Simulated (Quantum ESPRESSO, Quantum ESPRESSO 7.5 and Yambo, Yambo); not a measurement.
## SnS2 (1T monolayer): G0W0 with Yambo, start to end

Wanted: ground state, empty states, screening and self-energy for SnS2 (1T monolayer).

Program: Quantum ESPRESSO 7.5 and Yambo 5.3.0. Level of theory: PBE and many-body steps on it, plane waves. Results are calculated unless marked as measured.

### 1. Starting point

The cell holds 3 atoms: 1 Sn and 2 S. Its edges and angles: a = 3.705 Å, b = 3.705 Å, c = 15.000 Å, α = 90.0°, β = 90.0°, γ = 120.0°. Vacuum lies along c.

The structure was relaxed with PBE. The runs that relaxed it are not among those shown.

### 2. Ground state

This step: Quantum ESPRESSO 7.5; DFT, PBE, plane waves, norm-conserving pseudopotentials.

The ground-state density comes first.

pw.in reads:

```
&control
  calculation = 'scf'
  prefix = 'x'
  outdir = 'o'
  pseudo_dir = 'pseudo'
/
&system
  ibrav = 0
  nat = 3
  ntyp = 2
  ecutwfc = 64.0
  nbnd = 18
  force_symmorphic = .true.
/
&electrons
  conv_thr = 1e-10
  electron_maxstep = 80
  mixing_beta = 0.5
/
ATOMIC_SPECIES
  Sn 118.71 Sn.upf
  S 32.06 S.upf
CELL_PARAMETERS angstrom
  3.7050159767 -0.0000000002 0.0000000000
  -1.8525079882 3.2086379573 0.0000000000
  0.0000000000 0.0000000000 15.0000000000
ATOMIC_POSITIONS crystal
  Sn 0.0000000000 0.0000000000 0.5000000000
  S 0.3333333333 0.6666666667 0.5986845022
  S 0.6666666667 0.3333333333 0.4013154978
K_POINTS automatic
  9 9 1 0 0 0
```

On the command line:

```
OMP_NUM_THREADS=1 mpirun -n 4 pw.x -nk 4 -in pw.in > pw.out
```

What it wrote:

```text
Program PWSCF v.7.5 starts

     This program is part of the open-source Quantum ESPRESSO suite
     for quantum simulation of materials; please cite
         "P. Giannozzi et al., J. Phys.:Condens. Matter 21 395502 (2009);
         "P. Giannozzi et al., J. Phys.:Condens. Matter 29 465901 (2017);
         "P. Giannozzi et al., J. Chem. Phys. 152 154105 (2020);
     in publications or presentations arising from this work. More details at
     Message from routine setup:
     using ibrav=0 with symmetry is DISCOURAGED, use correct ibrav instead

     G-vector sticks info

     bravais-lattice index     =            0
     lattice parameter (alat)  =       7.0015  a.u.
     unit-cell volume          =    1203.3686 (a.u.)^3
     number of atoms/cell      =            3
     number of atomic types    =            2
     number of electrons       =        26.00
     number of Kohn-Sham states=           18
     kinetic-energy cutoff     =      64.0000  Ry
     charge density cutoff     =     256.0000  Ry
     scf convergence threshold =      1.0E-10
     mixing beta               =       0.5000
     number of iterations used =            8  plain     mixing
     Exchange-correlation= PBE
                           (   1   4   3   4   0   0   0)

     celldm(1)=   7.001465  celldm(2)=   0.000000  celldm(3)=   0.000000
     celldm(4)=   0.000000  celldm(5)=   0.000000  celldm(6)=   0.000000

     crystal axes: (cart. coord. in units of alat)
               a(1) = (   1.000000  -0.000000   0.000000 )
               a(2) = (  -0.500000   0.866025   0.000000 )
               a(3) = (   0.000000   0.000000   4.048566 )

     reciprocal axes: (cart. coord. in units 2 pi/alat)
               b(1) = (  1.000000  0.577350 -0.000000 )
               b(2) = (  0.000000  1.154701 -0.000000 )
               b(3) = ( -0.000000 -0.000000  0.247001 )
     Pseudo is Norm-conserving + core correction, Zval = 14.0
     Generated using ONCVPSP code by D. R. Hamann
     Using radial grid of 1628 points,  6 beta functions with:
     Pseudo is Norm-conserving + core correction, Zval =  6.0
     Generated using ONCVPSP code by D. R. Hamann
     Using radial grid of 1146 points,  6 beta functions with:
     Sn               14.00   118.71000     Sn( 1.00)
     S                 6.00    32.06000     S ( 1.00)

     12 Sym. Ops., with inversion, found

   Cartesian axes

     site n.     atom                  positions (alat units)
         1        Sn     tau(   1) = (   0.0000000   0.0000000   2.0242828  )
         2        S      tau(   2) = (  -0.0000000   0.5773503   2.4238134  )
         3        S      tau(   3) = (   0.5000000   0.2886751   1.6247521  )

     number of k points=    12
                       cart. coord. in units 2pi/alat
        k(    1) = (   0.0000000   0.0000000   0.0000000), wk =   0.0246914
        k(    2) = (   0.0000000   0.1283001   0.0000000), wk =   0.1481481
        k(    3) = (   0.0000000   0.2566001   0.0000000), wk =   0.1481481
        k(    4) = (   0.0000000   0.3849002   0.0000000), wk =   0.1481481
        k(    5) = (   0.0000000   0.5132002   0.0000000), wk =   0.1481481
        k(    6) = (   0.1111111   0.1924501   0.0000000), wk =   0.1481481
        k(    7) = (   0.1111111   0.3207501   0.0000000), wk =   0.2962963
        k(    8) = (   0.1111111   0.4490502   0.0000000), wk =   0.2962963
        k(    9) = (   0.1111111   0.5773503   0.0000000), wk =   0.1481481
        k(   10) = (   0.2222222   0.3849002   0.0000000), wk =   0.1481481
        k(   11) = (   0.2222222   0.5132002   0.0000000), wk =   0.2962963
        k(   12) = (   0.3333333   0.5773503   0.0000000), wk =   0.0493827

     Dense  grid:    83179 G-vectors     FFT dimensions: (  36,  36, 150)

     Initial potential from superposition of free atoms

     starting charge      25.9984, renormalised to      26.0000
     Starting wfcs are   17 randomized atomic wfcs +    1 random wfcs

     per-process dynamical memory:    62.6 Mb

     Self-consistent Calculation

     iteration #  1     ecut=    64.00 Ry     beta= 0.50

     Threshold (ethr) on eigenvalues was too large:
     Diagonalizing with lowered threshold

     total energy              =    -201.80780259 Ry
     estimated scf accuracy    <       0.13602819 Ry

     iteration #  2     ecut=    64.00 Ry     beta= 0.50

     total energy              =    -201.83576925 Ry
     estimated scf accuracy    <       0.02950080 Ry

     iteration #  3     ecut=    64.00 Ry     beta= 0.50

     total energy              =    -201.84225337 Ry
     estimated scf accuracy    <       0.00320809 Ry

     iteration #  4     ecut=    64.00 Ry     beta= 0.50

     total energy              =    -201.84257917 Ry
     estimated scf accuracy    <       0.00038451 Ry

     iteration #  5     ecut=    64.00 Ry     beta= 0.50

     total energy              =    -201.84260326 Ry
     estimated scf accuracy    <       0.00002172 Ry

     iteration #  6     ecut=    64.00 Ry     beta= 0.50

     total energy              =    -201.84260998 Ry
     estimated scf accuracy    <       0.00000220 Ry

     iteration #  7     ecut=    64.00 Ry     beta= 0.50

     total energy              =    -201.84261035 Ry
     estimated scf accuracy    <       0.00000014 Ry

     iteration #  8     ecut=    64.00 Ry     beta= 0.50

     total energy              =    -201.84261040 Ry
     estimated scf accuracy    <       0.00000002 Ry

     iteration #  9     ecut=    64.00 Ry     beta= 0.50

     total energy              =    -201.84261040 Ry
     estimated scf accuracy    <          8.0E-09 Ry

     iteration # 10     ecut=    64.00 Ry     beta= 0.50

     total energy              =    -201.84261040 Ry
     estimated scf accuracy    <          4.3E-10 Ry

     iteration # 11     ecut=    64.00 Ry     beta= 0.50

     total energy              =    -201.84261040 Ry
     estimated scf accuracy    <          1.0E-10 Ry

     iteration # 12     ecut=    64.00 Ry     beta= 0.50

     End of self-consistent calculation

          k = 0.0000 0.0000 0.0000 ( 10387 PWs)   bands (ev):

   -22.5243 -22.5243 -22.4890 -22.4667 -22.4667 -14.9946 -13.3083  -6.5755
    -2.4915  -2.2234  -2.2234  -1.8697  -1.8697   0.5237   2.0343   3.6264
     3.6264   4.5820

          k = 0.0000 0.1283 0.0000 ( 10371 PWs)   bands (ev):

   -22.5301 -22.5174 -22.4844 -22.4713 -22.4667 -14.8650 -13.2176  -6.6229
    -3.1125  -2.5800  -2.4346  -2.3399  -1.7718   0.9565   2.6184   3.5027
     3.9067   4.8619

          k = 0.0000 0.2566 0.0000 ( 10381 PWs)   bands (ev):

   -22.5476 -22.5029 -22.4838 -22.4688 -22.4644 -14.4904 -12.9859  -6.9156
    -4.4016  -3.1999  -3.1456  -2.3098  -1.7969   0.9011   3.0404   4.2975
     4.4592   5.1522

          k = 0.0000 0.3849 0.0000 ( 10378 PWs)   bands (ev):

     [... further k-points ...]

     highest occupied, lowest unoccupied level (ev):    -1.7718   -0.1522

!    total energy              =    -201.84261040 Ry
     estimated scf accuracy    <          1.5E-11 Ry

     The total energy is the sum of the following terms:
     one-electron contribution =    -565.27202752 Ry
     hartree contribution      =     289.26418190 Ry
     xc contribution           =     -56.81361178 Ry
     ewald contribution        =     130.97884699 Ry

     convergence has been achieved in  12 iterations

     XML data file, charge density, pseudopotentials, collected wavefunctions

=------------------------------------------------------------------------------=
   JOB DONE.
=------------------------------------------------------------------------------=
```

Wall time 15 s (4 MPI ranks of Arm Neoverse V1, shared host); peak memory 0.44 GiB; 61 s of CPU time.

Numbers from this step:

```yaml
total_energy: -2746.2086 eV
gap: 1.620 eV
k_of_the_valence_top: 0, 0.1111, 0
k_of_the_conduction_bottom: 0, 0.4444, 0
least_direct_gap: 1.838 eV
```

The gap is indirect, with the least direct gap 0.22 eV higher.

### 3. Bands along the symmetry lines

Levels along a band path, at the cheap level, show where the edges lie and whether the meshes to come will hold them.

pw.in reads:

```
&control
  calculation = 'bands'
  prefix = 'x'
  outdir = 'o'
  pseudo_dir = 'pseudo'
/
&system
  ibrav = 0
  nat = 3
  ntyp = 2
  ecutwfc = 64.0
  nbnd = 19
  force_symmorphic = .true.
/
&electrons
  conv_thr = 1e-9
  electron_maxstep = 80
  diago_full_acc = .true.
  diago_thr_init = 5e-6
/
ATOMIC_SPECIES
  Sn 118.71 Sn.upf
  S 32.06 S.upf
CELL_PARAMETERS angstrom
  3.7050159767 -0.0000000002 0.0000000000
  -1.8525079882 3.2086379573 0.0000000000
  0.0000000000 0.0000000000 15.0000000000
ATOMIC_POSITIONS crystal
  Sn 0.0000000000 0.0000000000 0.5000000000
  S 0.3333333333 0.6666666667 0.5986845022
  S 0.6666666667 0.3333333333 0.4013154978
K_POINTS crystal
  25
  0.00000000 0.00000000 0.00000000 1
  0.06250000 0.00000000 0.00000000 1
  0.12500000 0.00000000 0.00000000 1
  0.18750000 0.00000000 0.00000000 1
  0.25000000 0.00000000 0.00000000 1
  0.31250000 0.00000000 0.00000000 1
  0.37500000 0.00000000 0.00000000 1
  0.43750000 0.00000000 0.00000000 1
  0.50000000 0.00000000 0.00000000 1
  0.47916667 0.04166667 0.00000000 1
  0.45833333 0.08333333 0.00000000 1
  0.43750000 0.12500000 0.00000000 1
  0.41666666 0.16666666 0.00000000 1
  0.39583333 0.20833333 0.00000000 1
  0.37500000 0.25000000 0.00000000 1
  0.35416666 0.29166666 0.00000000 1
  0.33333333 0.33333333 0.00000000 1
  0.29166666 0.29166666 0.00000000 1
  0.25000000 0.25000000 0.00000000 1
  0.20833333 0.20833333 0.00000000 1
  0.16666666 0.16666666 0.00000000 1
  0.12500000 0.12500000 0.00000000 1
  0.08333333 0.08333333 0.00000000 1
  0.04166667 0.04166667 0.00000000 1
  0.00000000 0.00000000 0.00000000 1
```

What it wrote:

```text
[banner, memory and clock lines left out]
Program PWSCF v.7.5 starts

     Atomic positions and unit cell read from directory:
     o/x.save/

     Message from routine setup:
     using ibrav=0 with symmetry is DISCOURAGED, use correct ibrav instead

     G-vector sticks info

     bravais-lattice index     =            0
     lattice parameter (alat)  =       7.0015  a.u.
     unit-cell volume          =    1203.3686 (a.u.)^3
     number of atoms/cell      =            3
     number of atomic types    =            2
     number of electrons       =        26.00
     number of Kohn-Sham states=           19
     kinetic-energy cutoff     =      64.0000  Ry
     charge density cutoff     =     256.0000  Ry
     Exchange-correlation= PBE
                           (   1   4   3   4   0   0   0)

     celldm(1)=   7.001465  celldm(2)=   0.000000  celldm(3)=   0.000000
     celldm(4)=   0.000000  celldm(5)=   0.000000  celldm(6)=   0.000000

     crystal axes: (cart. coord. in units of alat)
               a(1) = (   1.000000  -0.000000   0.000000 )
               a(2) = (  -0.500000   0.866025   0.000000 )
               a(3) = (   0.000000   0.000000   4.048566 )

     reciprocal axes: (cart. coord. in units 2 pi/alat)
               b(1) = (  1.000000  0.577350 -0.000000 )
               b(2) = (  0.000000  1.154701 -0.000000 )
               b(3) = ( -0.000000 -0.000000  0.247001 )
     Pseudo is Norm-conserving + core correction, Zval = 14.0
     Generated using ONCVPSP code by D. R. Hamann
     Using radial grid of 1628 points,  6 beta functions with:
     Pseudo is Norm-conserving + core correction, Zval =  6.0
     Generated using ONCVPSP code by D. R. Hamann
     Using radial grid of 1146 points,  6 beta functions with:
     Sn               14.00   118.71000     Sn( 1.00)
     S                 6.00    32.06000     S ( 1.00)

     12 Sym. Ops., with inversion, found

   Cartesian axes

     site n.     atom                  positions (alat units)
         1        Sn     tau(   1) = (   0.0000000   0.0000000   2.0242828  )
         2        S      tau(   2) = (  -0.0000000   0.5773503   2.4238134  )
         3        S      tau(   3) = (   0.5000000   0.2886751   1.6247521  )

     number of k points=    25
                       cart. coord. in units 2pi/alat
        k(    1) = (   0.0000000   0.0000000   0.0000000), wk =   0.0800000
        k(    2) = (   0.0625000   0.0360844   0.0000000), wk =   0.0800000
        k(    3) = (   0.1250000   0.0721688   0.0000000), wk =   0.0800000
[...]
[... 13 further rows ...]
        k(   24) = (   0.0416667   0.0721688   0.0000000), wk =   0.0800000
        k(   25) = (   0.0000000   0.0000000   0.0000000), wk =   0.0800000

     Dense  grid:    83179 G-vectors     FFT dimensions: (  36,  36, 150)

     The potential is recalculated from file :
     o/x.save/charge-density

     Starting wfcs are   17 randomized atomic wfcs +    2 random wfcs

     Band Structure Calculation

     End of band structure calculation

          k = 0.0000 0.0000 0.0000 ( 10387 PWs)   bands (ev):

   -22.5243 -22.5243 -22.4891 -22.4668 -22.4668 -14.9947 -13.3083  -6.5755
    -2.4915  -2.2234  -2.2234  -1.8697  -1.8697   0.5237   2.0343   3.6264
     3.6264   4.5820   4.9078

          k = 0.0625 0.0361 0.0000 ( 10353 PWs)   bands (ev):

   -22.5261 -22.5220 -22.4876 -22.4682 -22.4667 -14.9534 -13.2789  -6.5877
[...]
3.7211   4.6865   4.9368

          k = 0.1250 0.0722 0.0000 ( 10371 PWs)   bands (ev):

[...]
3.9722   4.9139   5.0399

[...]
k = 0.0417 0.0722 0.0000 ( 10353 PWs)   bands (ev):

[...]
3.7578   4.7177   4.9465

          k = 0.0000 0.0000 0.0000 ( 10387 PWs)   bands (ev):

   -22.5243 -22.5243 -22.4891 -22.4668 -22.4668 -14.9947 -13.3083  -6.5755
    -2.4915  -2.2234  -2.2234  -1.8697  -1.8697   0.5237   2.0343   3.6264
     3.6264   4.5820   4.9078

     XML data file, pseudopotentials, collected wavefunctions
```

The job ended after 9.9 s (4 MPI ranks; peak memory 0.35 GiB; 39 s of CPU time).

Numbers from this step:

```
gap                        : 1.556 eV
k of the valence top       : 0.125, 0, 0
k of the conduction bottom : 0.5, 0, 0
least direct gap           : 1.792 eV
```

The gap is 1.556 eV, −0.064 eV from the run before at this level.

The electronic bands at the labelled points (eV, zero at the top of the highest filled band):

```
  point  band 10  band 11  band 12  band 13  band 14  band 15  band 16  band 17
      Γ    -0.46    -0.46    -0.10    -0.10     2.29     3.80     5.39     5.39
halfway    -1.60    -1.51    -0.51    -0.06     2.52     4.88     6.21     6.34
      M    -2.16    -1.90    -0.43    -0.24     1.56     4.80     6.41     6.43
halfway    -2.92    -2.21    -0.65    -0.39     2.29     5.81     6.20     6.68
      K    -3.41    -2.99    -0.56    -0.56     2.63     6.18     6.18     7.44
halfway    -2.55    -1.20    -0.74    -0.27     2.80     5.52     5.91     6.33
      Γ    -0.46    -0.46    -0.10    -0.10     2.29     3.80     5.39     5.39
```

### 4. Empty states on the mesh, 6×6×1 mesh, 109 bands

The sums over transitions need many empty states on a uniform mesh; this step solves for them.

pw.in reads:

```
&control
  calculation = 'nscf'
  prefix = 'x'
  outdir = 'o'
  pseudo_dir = 'pseudo'
/
&system
  ibrav = 0
  nat = 3
  ntyp = 2
  ecutwfc = 64.0
  nbnd = 109
  force_symmorphic = .true.
/
&electrons
  conv_thr = 1e-9
  electron_maxstep = 80
  diago_full_acc = .true.
  diago_thr_init = 5e-6
/
ATOMIC_SPECIES
  Sn 118.71 Sn.upf
  S 32.06 S.upf
CELL_PARAMETERS angstrom
  3.7050159767 -0.0000000002 0.0000000000
  -1.8525079882 3.2086379573 0.0000000000
  0.0000000000 0.0000000000 15.0000000000
ATOMIC_POSITIONS crystal
  Sn 0.0000000000 0.0000000000 0.5000000000
  S 0.3333333333 0.6666666667 0.5986845022
  S 0.6666666667 0.3333333333 0.4013154978
K_POINTS automatic
  6 6 1 0 0 0
```

What it wrote:

```text
[banner, memory and clock lines left out]
Program PWSCF v.7.5 starts

     Atomic positions and unit cell read from directory:
     o/x.save/

     Message from routine setup:
     using ibrav=0 with symmetry is DISCOURAGED, use correct ibrav instead

     G-vector sticks info

     bravais-lattice index     =            0
     lattice parameter (alat)  =       7.0015  a.u.
     unit-cell volume          =    1203.3686 (a.u.)^3
     number of atoms/cell      =            3
     number of atomic types    =            2
     number of electrons       =        26.00
     number of Kohn-Sham states=          109
     kinetic-energy cutoff     =      64.0000  Ry
     charge density cutoff     =     256.0000  Ry
     Exchange-correlation= PBE
                           (   1   4   3   4   0   0   0)

     celldm(1)=   7.001465  celldm(2)=   0.000000  celldm(3)=   0.000000
     celldm(4)=   0.000000  celldm(5)=   0.000000  celldm(6)=   0.000000

     crystal axes: (cart. coord. in units of alat)
               a(1) = (   1.000000  -0.000000   0.000000 )
               a(2) = (  -0.500000   0.866025   0.000000 )
               a(3) = (   0.000000   0.000000   4.048566 )

     reciprocal axes: (cart. coord. in units 2 pi/alat)
               b(1) = (  1.000000  0.577350 -0.000000 )
               b(2) = (  0.000000  1.154701 -0.000000 )
               b(3) = ( -0.000000 -0.000000  0.247001 )
     Pseudo is Norm-conserving + core correction, Zval = 14.0
     Generated using ONCVPSP code by D. R. Hamann
     Using radial grid of 1628 points,  6 beta functions with:
     Pseudo is Norm-conserving + core correction, Zval =  6.0
     Generated using ONCVPSP code by D. R. Hamann
     Using radial grid of 1146 points,  6 beta functions with:
     Sn               14.00   118.71000     Sn( 1.00)
     S                 6.00    32.06000     S ( 1.00)

     12 Sym. Ops., with inversion, found

   Cartesian axes

     site n.     atom                  positions (alat units)
         1        Sn     tau(   1) = (   0.0000000   0.0000000   2.0242828  )
         2        S      tau(   2) = (  -0.0000000   0.5773503   2.4238134  )
         3        S      tau(   3) = (   0.5000000   0.2886751   1.6247521  )

     number of k points=     7
                       cart. coord. in units 2pi/alat
        k(    1) = (   0.0000000   0.0000000   0.0000000), wk =   0.0555556
        k(    2) = (   0.0000000   0.1924501   0.0000000), wk =   0.3333333
        k(    3) = (   0.0000000   0.3849002   0.0000000), wk =   0.3333333
        k(    4) = (  -0.0000000  -0.5773503   0.0000000), wk =   0.1666667
        k(    5) = (   0.1666667   0.2886751   0.0000000), wk =   0.3333333
        k(    6) = (   0.1666667   0.4811252   0.0000000), wk =   0.6666667
        k(    7) = (   0.3333333   0.5773503   0.0000000), wk =   0.1111111

     Dense  grid:    83179 G-vectors     FFT dimensions: (  36,  36, 150)

     The potential is recalculated from file :
     o/x.save/charge-density

     Starting wfcs are   17 randomized atomic wfcs +   92 random wfcs

     Band Structure Calculation

     End of band structure calculation

          k = 0.0000 0.0000 0.0000 ( 10387 PWs)   bands (ev):

   -22.5243 -22.5243 -22.4891 -22.4668 -22.4668 -14.9947 -13.3083  -6.5755
    -2.4915  -2.2234  -2.2234  -1.8697  -1.8697   0.5237   2.0343   3.6264
     3.6264   4.5820   4.9078   6.3607   7.6146   7.6146   7.7836   8.2246
[...]
37.1544  37.6359  37.6359  37.8117  39.0160

          k = 0.0000 0.1925 0.0000 ( 10387 PWs)   bands (ev):

[...]
37.1981  37.3326  37.4571  37.8760  38.3449

          k = 0.0000 0.3849 0.0000 ( 10378 PWs)   bands (ev):

[...]
32.0134  32.3645  33.0092  33.3320  33.4810  33.5442  33.5729  34.0510
    34.1913  34.4612  34.8216  35.1462  35.4695  35.5356  35.8165  36.0493
    36.3735  36.6427  36.7302  36.9176  37.1075

          k =-0.0000-0.5774 0.0000 ( 10420 PWs)   bands (ev):

     [... further k-points ...]

     highest occupied, lowest unoccupied level (ev):    -1.7653   -0.2100

     XML data file, pseudopotentials, collected wavefunctions
```

Run time: 24 s. Hardware: 4 MPI ranks; peak memory 0.66 GiB.

This step gave:

| Property | Result |
| --- | --- |
| gap | 1.555 eV |
| k of the valence top | 0, 0.1667, 0 |
| k of the conduction bottom | 0, -0.5, 0 |
| least direct gap | 1.792 eV |
| k points computed | 7 |
| lowest point of the top converged band, above the valence top | 38.68 eV |

On this mesh the gap is 1.555 eV.

(Part 1 of 2 ends here.)

[Paths, hosts, dates, memory and timing lines, banners, echoed tables and standing remarks are left out of the program output.]

[Logs are printed without paths, hosts, clocks, repeated set-up lines and the standing remarks that a program may print on its own settings, such as how far it seeks lower states.]

[Runs of the session that timed out or met a known fault of the program may be left out.]

[Hosts, paths, dates, database ids (printed as entryN), source tags and the programs' standing remarks are cut or masked in the printed files.]
